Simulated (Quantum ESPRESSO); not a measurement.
# H-GeGe-H chair, 1 layer: a series in biaxial strain, part 6 of 7

Aim: how the results for H-GeGe-H chair, 1 layer change with biaxial strain.

Quantum ESPRESSO 7.5; plane-wave DFT, PBE, GBRV ultrasoft pseudopotentials.

So far. Step 6 (Bands along a path, -4 %): Along this path the valence top lies at Γ and the conduction bottom at Γ. Step 7 (Relaxing the ions, -3 %): The relaxation lowers the energy by 2 meV an atom.

### Step 9. Relaxing the ions, 3 %

m7.relax.in reads:

```
&control
  prefix = 'm7.relax'
  outdir = './out'
  pseudo_dir = './pseudo'
  nstep = 40
  forc_conv_thr = 0.0003
  calculation = 'relax'
  tstress = .true.
/
&system
  ibrav = 0
  nat = 4
  ntyp = 2
  ecutwfc = 50
  ecutrho = 250
  occupations = 'smearing'
  smearing = 'fd'
  degauss = 0.002
/
&electrons
  conv_thr = 1e-09
  mixing_beta = 0.4
  electron_maxstep = 120
  mixing_mode = 'plain'
/
&ions
/
ATOMIC_SPECIES
  H   1.0080  h_pbe_v1.4.uspp.F.UPF
  Ge  72.6300  ge_pbe_v1.4.uspp.F.UPF
CELL_PARAMETERS angstrom
  4.18802666106000 0.00000000000000 0.00000000000000
  -2.09401333053000 3.62693748075000 0.00000000000000
  0.00000000000000 0.00000000000000 18.82000000000000
ATOMIC_POSITIONS crystal
  H   0.666666666700 0.333333333300 0.398011510800
  Ge  0.666666666700 0.333333333300 0.480455740500
  Ge  0.333333333300 0.666666666700 0.519544259500
  H   0.333333333300 0.666666666700 0.601988489200
K_POINTS automatic
  12 12 1 0 0 0
```

Run with:

```sh
$ OMP_NUM_THREADS=1 mpirun -n 4 pw.x -nk 4 -in m7.relax.in > m7.relax.out
```

What it wrote:

```text
[banner, memory and clock lines left out]
Program PWSCF v.7.5 starts
[...]
Message from routine setup:
[...]
number of electrons       =        30.00
     number of Kohn-Sham states=           19
     kinetic-energy cutoff     =      50.0000  Ry
     charge density cutoff     =     250.0000  Ry
[...]
number of k points=    19  Fermi-Dirac smearing, width (Ry)=  0.0020
[...]
Dense  grid:   128663 G-vectors     FFT dimensions: (  40,  40, 180)
[...]
negative rho (up, down):  2.186E-04 0.000E+00
     Starting wfcs are   20 randomized atomic wfcs
[...]
negative rho (up, down):  2.970E-04 0.000E+00
[...]
estimated scf accuracy    <       0.13312753 Ry
[...]
negative rho (up, down):  3.788E-04 0.000E+00
[...]
estimated scf accuracy    <       0.03186064 Ry
[...]
negative rho (up, down):  4.057E-04 0.000E+00
[...]
estimated scf accuracy    <       0.00065501 Ry
[...]
negative rho (up, down):  4.181E-04 0.000E+00
[...]
estimated scf accuracy    <       0.00007196 Ry
[...]
negative rho (up, down):  4.252E-04 0.000E+00
[...]
estimated scf accuracy    <       0.00000405 Ry
[...]
negative rho (up, down):  4.300E-04 0.000E+00
[...]
estimated scf accuracy    <       0.00000087 Ry
[...]
negative rho (up, down):  4.333E-04 0.000E+00
[...]
estimated scf accuracy    <       0.00000011 Ry
[...]
negative rho (up, down):  4.353E-04 0.000E+00
[...]
estimated scf accuracy    <          7.8E-09 Ry
[...]
negative rho (up, down):  4.365E-04 0.000E+00
[...]
estimated scf accuracy    <          4.0E-09 Ry
[...]
negative rho (up, down):  4.384E-04 0.000E+00
[...]
the Fermi energy is    -2.5715 ev
!    total energy              =    -429.60196655 Ry
     estimated scf accuracy    <          5.0E-10 Ry
     smearing contrib. (-TS)   =      -0.00000001 Ry
     internal energy E=F+TS    =    -429.60196654 Ry
[...]
one-electron contribution =   -1208.06181517 Ry
     hartree contribution      =     619.51778860 Ry
     xc contribution           =    -117.88494690 Ry
     ewald contribution        =     276.82700693 Ry
     convergence has been achieved in  10 iterations
     negative rho (up, down):  4.384E-04 0.000E+00
[...]
Total force =     0.016046     Total SCF correction =     0.000118
[...]
negative rho (up, down):  4.384E-04 0.000E+00
[...]
negative rho (up, down):  4.380E-04 0.000E+00
[...]
negative rho (up, down):  4.374E-04 0.000E+00
[...]
estimated scf accuracy    <       0.00000960 Ry
[...]
negative rho (up, down):  4.373E-04 0.000E+00
[...]
estimated scf accuracy    <       0.00000225 Ry
[...]
negative rho (up, down):  4.373E-04 0.000E+00
[...]
estimated scf accuracy    <       0.00000019 Ry
[...]
negative rho (up, down):  4.373E-04 0.000E+00
[...]
estimated scf accuracy    <          7.2E-09 Ry
[...]
negative rho (up, down):  4.373E-04 0.000E+00
[...]
the Fermi energy is    -2.6132 ev
!    total energy              =    -429.60215123 Ry
     estimated scf accuracy    <          3.5E-10 Ry
     smearing contrib. (-TS)   =      -0.00000001 Ry
     internal energy E=F+TS    =    -429.60215121 Ry
[...]
one-electron contribution =   -1208.78499335 Ry
     hartree contribution      =     619.85966738 Ry
     xc contribution           =    -117.88291098 Ry
     ewald contribution        =     277.20608573 Ry
     convergence has been achieved in   5 iterations
     negative rho (up, down):  4.373E-04 0.000E+00
[...]
Total force =     0.008039     Total SCF correction =     0.000010
[...]
negative rho (up, down):  4.373E-04 0.000E+00
[...]
negative rho (up, down):  4.379E-04 0.000E+00
[...]
negative rho (up, down):  4.372E-04 0.000E+00
[...]
estimated scf accuracy    <       0.00000903 Ry
[...]
negative rho (up, down):  4.368E-04 0.000E+00
[...]
estimated scf accuracy    <       0.00000224 Ry
[...]
negative rho (up, down):  4.367E-04 0.000E+00
[...]
estimated scf accuracy    <       0.00000011 Ry
[...]
negative rho (up, down):  4.367E-04 0.000E+00
[...]
estimated scf accuracy    <          8.4E-09 Ry
[...]
negative rho (up, down):  4.367E-04 0.000E+00
[...]
estimated scf accuracy    <          4.6E-10 Ry
[...]
negative rho (up, down):  4.367E-04 0.000E+00
[...]
estimated scf accuracy    <          9.6E-11 Ry
[...]
negative rho (up, down):  4.367E-04 0.000E+00
[...]
the Fermi energy is    -2.6514 ev
!    total energy              =    -429.60224128 Ry
     estimated scf accuracy    <          3.5E-12 Ry
     smearing contrib. (-TS)   =      -0.00000002 Ry
     internal energy E=F+TS    =    -429.60224126 Ry
[...]
one-electron contribution =   -1209.64056825 Ry
     hartree contribution      =     620.27095194 Ry
     xc contribution           =    -117.88286524 Ry
     ewald contribution        =     277.65024029 Ry
     convergence has been achieved in   7 iterations
     negative rho (up, down):  4.367E-04 0.000E+00
[...]
Total force =     0.006170     Total SCF correction =     0.000005
[...]
negative rho (up, down):  4.367E-04 0.000E+00
[...]
negative rho (up, down):  4.382E-04 0.000E+00
[...]
negative rho (up, down):  4.376E-04 0.000E+00
[...]
estimated scf accuracy    <       0.00000734 Ry
[...]
negative rho (up, down):  4.371E-04 0.000E+00
[...]
estimated scf accuracy    <       0.00000180 Ry
[...]
negative rho (up, down):  4.370E-04 0.000E+00
[...]
estimated scf accuracy    <       0.00000005 Ry
[...]
negative rho (up, down):  4.369E-04 0.000E+00
[...]
estimated scf accuracy    <          5.3E-09 Ry
[...]
negative rho (up, down):  4.369E-04 0.000E+00
[...]
estimated scf accuracy    <          4.7E-10 Ry
[...]
negative rho (up, down):  4.369E-04 0.000E+00
[...]
estimated scf accuracy    <          4.7E-11 Ry
[...]
negative rho (up, down):  4.370E-04 0.000E+00
[...]
the Fermi energy is    -2.6745 ev
!    total energy              =    -429.60229922 Ry
     estimated scf accuracy    <          2.7E-12 Ry
     smearing contrib. (-TS)   =      -0.00000002 Ry
     internal energy E=F+TS    =    -429.60229921 Ry
[...]
one-electron contribution =   -1210.36500535 Ry
     hartree contribution      =     620.62542899 Ry
     xc contribution           =    -117.88484514 Ry
     ewald contribution        =     278.02212229 Ry
     convergence has been achieved in   7 iterations
     negative rho (up, down):  4.370E-04 0.000E+00
[...]
Total force =     0.006367     Total SCF correction =     0.000015
[...]
negative rho (up, down):  4.370E-04 0.000E+00
[...]
negative rho (up, down):  4.386E-04 0.000E+00
[...]
negative rho (up, down):  4.383E-04 0.000E+00
[...]
estimated scf accuracy    <       0.00000682 Ry
[...]
negative rho (up, down):  4.377E-04 0.000E+00
[...]
estimated scf accuracy    <       0.00000161 Ry
[...]
negative rho (up, down):  4.375E-04 0.000E+00
[...]
estimated scf accuracy    <       0.00000004 Ry
[...]
negative rho (up, down):  4.375E-04 0.000E+00
[...]
estimated scf accuracy    <          1.7E-09 Ry
[...]
negative rho (up, down):  4.375E-04 0.000E+00
[...]
estimated scf accuracy    <          2.3E-10 Ry
[...]
negative rho (up, down):  4.375E-04 0.000E+00
[...]
estimated scf accuracy    <          2.7E-11 Ry
[...]
negative rho (up, down):  4.375E-04 0.000E+00
[...]
the Fermi energy is    -2.6882 ev
!    total energy              =    -429.60234586 Ry
     estimated scf accuracy    <          4.4E-13 Ry
     smearing contrib. (-TS)   =      -0.00000002 Ry
     internal energy E=F+TS    =    -429.60234584 Ry
[...]
one-electron contribution =   -1210.95580816 Ry
     hartree contribution      =     620.91802264 Ry
     xc contribution           =    -117.88757813 Ry
     ewald contribution        =     278.32301780 Ry
     convergence has been achieved in   7 iterations
     negative rho (up, down):  4.375E-04 0.000E+00
[...]
Total force =     0.005275     Total SCF correction =     0.000000
[...]
negative rho (up, down):  4.375E-04 0.000E+00
[...]
negative rho (up, down):  4.400E-04 0.000E+00
[...]
negative rho (up, down):  4.396E-04 0.000E+00
[...]
estimated scf accuracy    <       0.00001389 Ry
[...]
negative rho (up, down):  4.390E-04 0.000E+00
[...]
estimated scf accuracy    <       0.00000320 Ry
[...]
negative rho (up, down):  4.387E-04 0.000E+00
[...]
estimated scf accuracy    <       0.00000008 Ry
[...]
negative rho (up, down):  4.386E-04 0.000E+00
[...]
estimated scf accuracy    <          7.2E-09 Ry
[...]
negative rho (up, down):  4.386E-04 0.000E+00
[...]
estimated scf accuracy    <          1.4E-09 Ry
[...]
negative rho (up, down):  4.386E-04 0.000E+00
[...]
estimated scf accuracy    <          8.9E-11 Ry
[...]
negative rho (up, down):  4.386E-04 0.000E+00
[...]
the Fermi energy is    -2.6987 ev
!    total energy              =    -429.60238357 Ry
     estimated scf accuracy    <          3.6E-12 Ry
     smearing contrib. (-TS)   =      -0.00000002 Ry
     internal energy E=F+TS    =    -429.60238355 Ry
[...]
one-electron contribution =   -1211.66138592 Ry
     hartree contribution      =     621.27138103 Ry
     xc contribution           =    -117.89209854 Ry
     ewald contribution        =     278.67971987 Ry
     convergence has been achieved in   7 iterations
     negative rho (up, down):  4.386E-04 0.000E+00
[...]
Total force =     0.001943     Total SCF correction =     0.000005
[...]
negative rho (up, down):  4.386E-04 0.000E+00
[...]
negative rho (up, down):  4.390E-04 0.000E+00
[...]
negative rho (up, down):  4.390E-04 0.000E+00
[...]
estimated scf accuracy    <       0.00000052 Ry
[...]
negative rho (up, down):  4.390E-04 0.000E+00
[...]
estimated scf accuracy    <       0.00000011 Ry
[...]
negative rho (up, down):  4.389E-04 0.000E+00
[...]
estimated scf accuracy    <          5.0E-09 Ry
[...]
negative rho (up, down):  4.389E-04 0.000E+00
[...]
estimated scf accuracy    <          4.6E-10 Ry
[...]
negative rho (up, down):  4.389E-04 0.000E+00
[...]
estimated scf accuracy    <          2.5E-11 Ry
[...]
negative rho (up, down):  4.389E-04 0.000E+00
[...]
the Fermi energy is    -2.6963 ev
!    total energy              =    -429.60238624 Ry
     estimated scf accuracy    <          2.4E-12 Ry
     smearing contrib. (-TS)   =      -0.00000002 Ry
     internal energy E=F+TS    =    -429.60238622 Ry
[...]
one-electron contribution =   -1211.71847568 Ry
     hartree contribution      =     621.30205927 Ry
     xc contribution           =    -117.89313516 Ry
     ewald contribution        =     278.70716534 Ry
     convergence has been achieved in   6 iterations
     negative rho (up, down):  4.389E-04 0.000E+00
[...]
Total force =     0.000413     Total SCF correction =     0.000008
[...]
negative rho (up, down):  4.389E-04 0.000E+00
[...]
```

It took 2.2 min on 4 MPI ranks of Arm Neoverse V1, shared host; peak memory 0.85 GiB; 8.7 min of CPU time.

Step by step:

| step | energy less that of the first step (eV) | largest force (eV/Å) |
| --- | --- | --- |
| 1 | 0.0000 | 0.2903 |
| 2 | -0.0025 | 0.1326 |
| 3 | -0.0037 | 0.1116 |
| 4 | -0.0045 | 0.1095 |
| 5 | -0.0052 | 0.0829 |
| 6 | -0.0057 | 0.0270 |
| 7 | -0.0057 | 0.0070 |

The atoms that moved most (Å):

| atom | dx | dy | dz | length |
| --- | --- | --- | --- | --- |
| Ge3 | 0.000 | 0.000 | -0.022 | 0.022 |
| Ge2 | 0.000 | 0.000 | 0.022 | 0.022 |
| H1 | 0.000 | 0.000 | 0.018 | 0.018 |
| H4 | 0.000 | 0.000 | -0.018 | 0.018 |

The relaxation lowers the energy by 1 meV an atom.

Read from the output:

| Property | Result |
| --- | --- |
| free energy | -5845.0382 eV |
| Fermi energy | -2.696 eV |

### Step 10. Ground state, 3 %

m7.scf.in reads:

```
&control
  prefix = 'm7.scf'
  outdir = './out'
  pseudo_dir = './pseudo'
  calculation = 'scf'
  tprnfor = .true.
/
&system
  ibrav = 0
  nat = 4
  ntyp = 2
  ecutwfc = 40
  ecutrho = 200
  occupations = 'smearing'
  smearing = 'fd'
  degauss = 0.002
  nbnd = 19
/
&electrons
  conv_thr = 1e-09
  mixing_beta = 0.4
  electron_maxstep = 120
  mixing_mode = 'plain'
/
ATOMIC_SPECIES
  H   1.0080  h_pbe_v1.4.uspp.F.UPF
  Ge  72.6300  ge_pbe_v1.4.uspp.F.UPF
CELL_PARAMETERS angstrom
  4.18802666106000 0.00000000000000 0.00000000000000
  -2.09401333053000 3.62693748075000 0.00000000000000
  0.00000000000000 0.00000000000000 18.82000000000000
ATOMIC_POSITIONS crystal
  H   0.666666666700 0.333333333300 0.398986388100
  Ge  0.666666666700 0.333333333300 0.481614453900
  Ge  0.333333333300 0.666666666700 0.518385546100
  H   0.333333333300 0.666666666700 0.601013611900
K_POINTS automatic
  12 12 1 0 0 0
```

Run with:

```sh
$ OMP_NUM_THREADS=1 mpirun -n 4 pw.x -nk 4 -in m7.scf.in > m7.scf.out
```

What it wrote:

```text
[banner, memory and clock lines left out]
Program PWSCF v.7.5 starts
[...]
Message from routine setup:
[...]
number of electrons       =        30.00
     number of Kohn-Sham states=           19
     kinetic-energy cutoff     =      40.0000  Ry
     charge density cutoff     =     200.0000  Ry
[...]
number of k points=    19  Fermi-Dirac smearing, width (Ry)=  0.0020
[...]
Dense  grid:    92135 G-vectors     FFT dimensions: (  36,  36, 162)
[...]
negative rho (up, down):  3.243E-04 0.000E+00
     Starting wfcs are   20 randomized atomic wfcs
[...]
negative rho (up, down):  2.001E-04 0.000E+00
[...]
estimated scf accuracy    <       0.13492226 Ry
[...]
negative rho (up, down):  2.322E-04 0.000E+00
[...]
estimated scf accuracy    <       0.03186387 Ry
[...]
negative rho (up, down):  1.991E-04 0.000E+00
[...]
estimated scf accuracy    <       0.00069950 Ry
[...]
negative rho (up, down):  1.869E-04 0.000E+00
[...]
estimated scf accuracy    <       0.00007366 Ry
[...]
negative rho (up, down):  1.738E-04 0.000E+00
[...]
estimated scf accuracy    <       0.00000418 Ry
[...]
negative rho (up, down):  1.724E-04 0.000E+00
[...]
estimated scf accuracy    <       0.00000085 Ry
[...]
negative rho (up, down):  1.733E-04 0.000E+00
[...]
estimated scf accuracy    <       0.00000011 Ry
[...]
negative rho (up, down):  1.746E-04 0.000E+00
[...]
estimated scf accuracy    <          7.9E-09 Ry
[...]
negative rho (up, down):  1.757E-04 0.000E+00
[...]
estimated scf accuracy    <          3.7E-09 Ry
[...]
negative rho (up, down):  1.778E-04 0.000E+00
[...]
the Fermi energy is    -2.6962 ev
!    total energy              =    -429.60157444 Ry
     estimated scf accuracy    <          5.2E-10 Ry
     smearing contrib. (-TS)   =      -0.00000002 Ry
     internal energy E=F+TS    =    -429.60157442 Ry
[...]
one-electron contribution =   -1211.72001669 Ry
     hartree contribution      =     621.30546464 Ry
     xc contribution           =    -117.89418765 Ry
     ewald contribution        =     278.70716529 Ry
     convergence has been achieved in  10 iterations
     negative rho (up, down):  1.778E-04 0.000E+00
[...]
Total force =     0.000536     Total SCF correction =     0.000112
[...]
```

The job ended after 16 s (4 MPI ranks; peak memory 0.54 GiB).

This step gave:

| Property | Result |
| --- | --- |
| free energy | -5845.0272 eV |
| valence top, on the run's zero | -3.003 eV |
| conduction bottom, on the run's zero | -2.409 eV |
| gap by band count | 0.5937 eV |

(Part 6 of 7 ends here.)

[Logs are printed without paths, hosts, clocks, repeated set-up lines and the standing remarks that a program may print on its own settings, such as how far it seeks lower states.]

[Hosts, paths, dates, database ids (printed as entryN), source tags and the programs' standing remarks are cut or masked in the printed files.]

[Maps of the electrostatic potential energy from the unnamed code leave out the sawtooth potential of an applied field or a dipole correction, so their vacuum need not be flat; planar profiles and work functions include it.]
